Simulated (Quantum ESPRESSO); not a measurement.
# antimonene, 1 layer: a series in the field along the normal, part 2 of 4

Aim: how the results for antimonene, 1 layer change with the field along the normal.

Quantum ESPRESSO 7.5; plane-wave DFT, PBE, GBRV ultrasoft pseudopotentials.

So far. Step 2 (Variable-cell relaxation of the reference):  The last row is no step: it is a fresh SCF in the final cell with a new plane-wave basis, +1 meV from the row before.

## Step 3: Self-consistent run, 0 V/Å

The self-consistent run of this member.

Level of this step: plane-wave DFT, PBE, GBRV ultrasoft pseudopotentials (Quantum ESPRESSO 7.5).

m0.scf.in

```
&control
  prefix = 'm0.scf'
  outdir = './out'
  pseudo_dir = './pseudo'
  calculation = 'scf'
  tprnfor = .true.
  tefield = .true.
  dipfield = .true.
/
&system
  ibrav = 0
  nat = 2
  ntyp = 1
  ecutwfc = 40
  ecutrho = 200
  occupations = 'smearing'
  smearing = 'fd'
  degauss = 0.002
  edir = 3
  emaxpos = 0.97
  eopreg = 0.04
  eamp = 0.0
  nbnd = 21
/
&electrons
  conv_thr = 1e-09
  mixing_beta = 0.4
  electron_maxstep = 120
  mixing_mode = 'plain'
/
ATOMIC_SPECIES
  Sb  121.7600  sb_pbe_v1.4.uspp.F.UPF
CELL_PARAMETERS angstrom
  4.06394585500000 0.00000000000000 0.00000000000000
  -2.03197292800000 3.51948035000000 0.00000000000000
  0.00000000000000 0.00000000000000 18.65000000000000
ATOMIC_POSITIONS crystal
  Sb  0.666666666700 0.333333333300 0.455657862200
  Sb  0.333333333300 0.666666666700 0.544342137800
K_POINTS automatic
  6 6 1 0 0 0
```

The run is started by

```sh
OMP_NUM_THREADS=1 mpirun -n 4 pw.x -nk 2 -in m0.scf.in > m0.scf.out
```

Output:

```text
[banner, memory and clock lines left out]
Program PWSCF v.7.5 starts
[citation notice left out]

[...]
bravais-lattice index     =            0
     lattice parameter (alat)  =       7.6797  a.u.
     unit-cell volume          =    1800.1218 (a.u.)^3
     number of atoms/cell      =            2
     number of atomic types    =            1
     number of electrons       =        30.00
     number of Kohn-Sham states=           21
     kinetic-energy cutoff     =      40.0000  Ry
     charge density cutoff     =     200.0000  Ry
     scf convergence threshold =      1.0E-09
     mixing beta               =       0.4000
     number of iterations used =            8  plain     mixing
     Exchange-correlation=  SLA  PW   PBX  PBC
                           (   1   4   3   4   0   0   0)

[...]
PseudoPot. # 1 for Sb read from file:
     ./pseudo/sb_pbe_v1.4.uspp.F.UPF
     Pseudo is Ultrasoft + core correction, Zval = 15.0
     Generated by new atomic code, or converted to UPF format
     Using radial grid of  891 points,  6 beta functions with:
                l(1) =   0
                l(2) =   0
                l(3) =   1
                l(4) =   1
                l(5) =   2
                l(6) =   2
     Q(r) pseudized with  8 coefficients,  rinner =    1.350   1.350   1.350
                                                       1.350   1.350

     atomic species   valence    mass     pseudopotential
     Sb               15.00   121.76000     Sb( 1.00)

     No symmetry found

[...]
number of k points=    20  Fermi-Dirac smearing, width (Ry)=  0.0020
[...]
Dense  grid:    86103 G-vectors     FFT dimensions: (  36,  36, 160)

     Smooth grid:    61641 G-vectors     FFT dimensions: (  32,  32, 144)

     Initial potential from superposition of free atoms

     starting charge      28.0000, renormalised to      30.0000

     negative rho (up, down):  6.482E-04 0.000E+00

     Adding external electric field

     Computed dipole along edir(3) :
        Dipole                0.0000 Ry au,          0.0000 Debye
        Dipole field          0.0000 Ry au,

        Potential amp.       -0.0000 Ry
        Total length         33.8337 bohr

     Starting wfcs are   18 randomized atomic wfcs +    3 random wfcs

     per-process dynamical memory:    38.9 Mb

     Self-consistent Calculation

     iteration #  1     ecut=    40.00 Ry     beta= 0.40
     Davidson diagonalization with overlap
     ethr =  1.00E-02,  avg # of iterations =  8.1

     negative rho (up, down):  5.425E-05 0.000E+00

     Adding external electric field

     Computed dipole along edir(3) :
        Dipole                0.0019 Ry au,          0.0048 Debye
        Dipole field          0.0000 Ry au,

        Potential amp.       -0.0009 Ry
        Total length         33.8337 bohr

     total energy              =    -369.56818221 Ry
     estimated scf accuracy    <       2.28556669 Ry

     iteration #  2     ecut=    40.00 Ry     beta= 0.40
[...]
negative rho (up, down):  2.079E-05 0.000E+00

[...]
Dipole               -0.0050 Ry au,         -0.0126 Debye
[...]
total energy              =    -369.86965359 Ry
     estimated scf accuracy    <       0.12011590 Ry

     iteration #  3     ecut=    40.00 Ry     beta= 0.40
[...]
negative rho (up, down):  1.109E-04 0.000E+00

[...]
Dipole                0.0179 Ry au,          0.0456 Debye
[...]
total energy              =    -369.88858613 Ry
     estimated scf accuracy    <       0.00758187 Ry

     iteration #  4     ecut=    40.00 Ry     beta= 0.40
[...]
negative rho (up, down):  1.683E-04 0.000E+00

[...]
Dipole               -0.0411 Ry au,         -0.1044 Debye
[...]
total energy              =    -369.88857225 Ry
     estimated scf accuracy    <       0.00219861 Ry

     iteration #  5     ecut=    40.00 Ry     beta= 0.40
[...]
negative rho (up, down):  2.578E-04 0.000E+00

[...]
Dipole                0.0003 Ry au,          0.0008 Debye
[...]
total energy              =    -369.88842527 Ry
     estimated scf accuracy    <       0.00523416 Ry

     iteration #  6     ecut=    40.00 Ry     beta= 0.40
[...]
negative rho (up, down):  2.721E-04 0.000E+00

[...]
Dipole                0.0001 Ry au,          0.0002 Debye
[...]
total energy              =    -369.88889124 Ry
     estimated scf accuracy    <       0.00000977 Ry

     iteration #  7     ecut=    40.00 Ry     beta= 0.40
[...]
negative rho (up, down):  2.852E-04 0.000E+00

[...]
Dipole               -0.0002 Ry au,         -0.0005 Debye
[...]
total energy              =    -369.88889509 Ry
     estimated scf accuracy    <       0.00000198 Ry

     iteration #  8     ecut=    40.00 Ry     beta= 0.40
[...]
negative rho (up, down):  2.930E-04 0.000E+00

[...]
Dipole               -0.0000 Ry au,         -0.0001 Debye
[...]
total energy              =    -369.88889530 Ry
     estimated scf accuracy    <       0.00000010 Ry

     iteration #  9     ecut=    40.00 Ry     beta= 0.40
[...]
negative rho (up, down):  2.981E-04 0.000E+00

[...]
Dipole                0.0000 Ry au,          0.0000 Debye
[...]
total energy              =    -369.88889535 Ry
     estimated scf accuracy    <       0.00000001 Ry

     iteration # 10     ecut=    40.00 Ry     beta= 0.40
[...]
negative rho (up, down):  3.064E-04 0.000E+00

[...]
Dipole               -0.0001 Ry au,         -0.0002 Debye
[...]
End of self-consistent calculation

          k = 0.0000 0.0000 0.0000 (  7685 PWs)   bands (ev):

   -30.1290 -30.1290 -30.0526 -30.0526 -30.0147 -29.9426 -29.9426 -29.9087
   -29.8594 -29.8594 -12.9456  -7.9331  -2.2638  -1.4268  -1.4268   0.2339
     1.3565   1.3565   2.6993   2.7549   3.6911

          k = 0.0000 0.1925 0.0000 (  7697 PWs)   bands (ev):

   -30.1270 -30.1145 -30.0512 -30.0436 -30.0097 -29.9488 -29.9437 -29.9123
   -29.8764 -29.8603 -12.6410  -7.9241  -3.3067  -2.1479  -2.0027   0.3099
     1.8391   1.8825   3.0371   3.1428   3.9752

[...]
the Fermi energy is    -0.8623 ev

!    total energy              =    -369.88889541 Ry
     estimated scf accuracy    <          9.0E-10 Ry
     smearing contrib. (-TS)   =      -0.00000000 Ry
     internal energy E=F+TS    =    -369.88889541 Ry

     The total energy is F=E-TS. E is the sum of the following terms:
     one-electron contribution =   -1048.14645097 Ry
     hartree contribution      =     528.77150819 Ry
     xc contribution           =     -88.03633258 Ry
     ewald contribution        =     237.52237995 Ry
     electric field correction =       0.00000000 Ry

     convergence has been achieved in  10 iterations

     negative rho (up, down):  3.064E-04 0.000E+00

     Forces acting on atoms (cartesian axes, Ry/au):

     atom    1 type  1   force =    -0.00000038    0.00000134   -0.00039636
     atom    2 type  1   force =     0.00000038   -0.00000134    0.00039636

     Total force =     0.000561     Total SCF correction =     0.000237
     SCF correction compared to forces is large: reduce conv_thr to get better values

[...]
```

Wall time 14 s (4 MPI ranks of Arm Neoverse V1, shared host); peak memory 0.33 GiB; 54 s of CPU time.

Read from the output:

```
free energy                          : -5032.5948 eV
Fermi energy                         : -0.8623 eV
dipole along the normal              : -4.16e-5 e·Å
valence top, on the run's zero       : -1.427 eV
conduction bottom, on the run's zero : -0.2648 eV
gap by band count                    : 1.162 eV
```

## Step 4: Potential by pp.x, 0 V/Å

plot_num = 11 writes the bare and Hartree potential, from which vacuum levels or, in a crystal, the mean potential are read.

m0.pot.in

```
&inputpp
  prefix = 'm0.scf'
  outdir = './out'
  filplot = 'm0.pot.dat'
  plot_num = 11
/
```

The run is started by

```sh
OMP_NUM_THREADS=1 mpirun -n 4 pp.x -in m0.pot.in > m0.pot.out
```

Output:

```text
[banner, memory and clock lines left out]
Program POST-PROC v.7.5 starts

          URL

     ./out/m0.scf.save/

     IMPORTANT: XC functional enforced from input :
     Exchange-correlation= PBE
                           (   1   4   3   4   0   0   0)
     Any further DFT definition will be discarded
     Please, verify this is what you really want

     negative rho (up, down):  3.064E-04 0.000E+00

     Adding external electric field

     Computed dipole along edir(3) :
        Dipole               -0.0001 Ry au,         -0.0002 Debye
        Dipole field         -0.0000 Ry au,

        Potential amp.        0.0000 Ry
        Total length         33.8337 bohr

     Calling punch_plot, plot_num =  11

     Adding external electric field

     Computed dipole along edir(3) :
        Dipole               -0.0001 Ry au,         -0.0002 Debye
        Dipole field         -0.0000 Ry au,

        Potential amp.        0.0000 Ry
        Total length         33.8337 bohr

     Writing data to file  m0.pot.dat
     Message from routine chdens:
     namelist plot not found or invalid, exiting
```

The job ended after 0.89 s (4 MPI ranks; peak memory 0.1 GiB).

This step gave:

| Item | Value |
| --- | --- |
| slope of the potential above | 1.27e-4 eV/Å |
| upper vacuum line continued to the top atoms, over the valence top | 4.670 eV |
| slope of the potential below | -1.03e-4 eV/Å |
| lower vacuum line continued to the bottom atoms, over the valence top | 4.670 eV |
| vacuum level at the upper face over the valence top of the mesh | 4.671 eV |
| vacuum level at the lower face over the valence top of the mesh | 4.670 eV |

Electrostatic potential energy of an electron, with the sawtooth; zero at the highest filled level of the SCF mesh. Potential energy, planar mean against z:

```
z (Å)  potential energy, planar mean (eV)
  0.0                                4.67
  0.5                                4.67
  1.0                                4.67
  1.5                                4.67
  2.0                                4.67
  2.5                                4.67
  3.0                                4.67
  3.5                                4.67
  4.0                                4.67
  4.5                                4.67
  5.0                                4.66
  5.5                                4.65
  6.0                                4.60
  6.5                                4.43
  7.0                                3.78
  7.5                                1.41
  8.0                               -5.51
  8.5                               -10.2
  9.0                               -7.18
  9.5                               -5.88
 10.0                               -9.93
 10.5                               -7.62
 11.0                              -0.213
 11.5                                3.35
 12.0                                4.31
 12.5                                4.57
 13.0                                4.64
 13.5                                4.66
 14.0                                4.67
 14.5                                4.67
 15.0                                4.67
 15.5                                4.67
 16.0                                4.67
 16.5                                4.67
 17.0                                4.67
 17.5                                4.67
 18.0                                4.67
 18.5                                4.67
```

(Part 2 of 4 ends here.)

[Logs are printed without paths, hosts, clocks, repeated set-up lines and the standing remarks that a program may print on its own settings, such as how far it seeks lower states.]

[Hosts, paths, dates, database ids (printed as entryN), source tags and the programs' standing remarks are cut or masked in the printed files.]

[Maps of the electrostatic potential energy from the unnamed code leave out the sawtooth potential of an applied field or a dipole correction, so their vacuum need not be flat; planar profiles and work functions include it.]
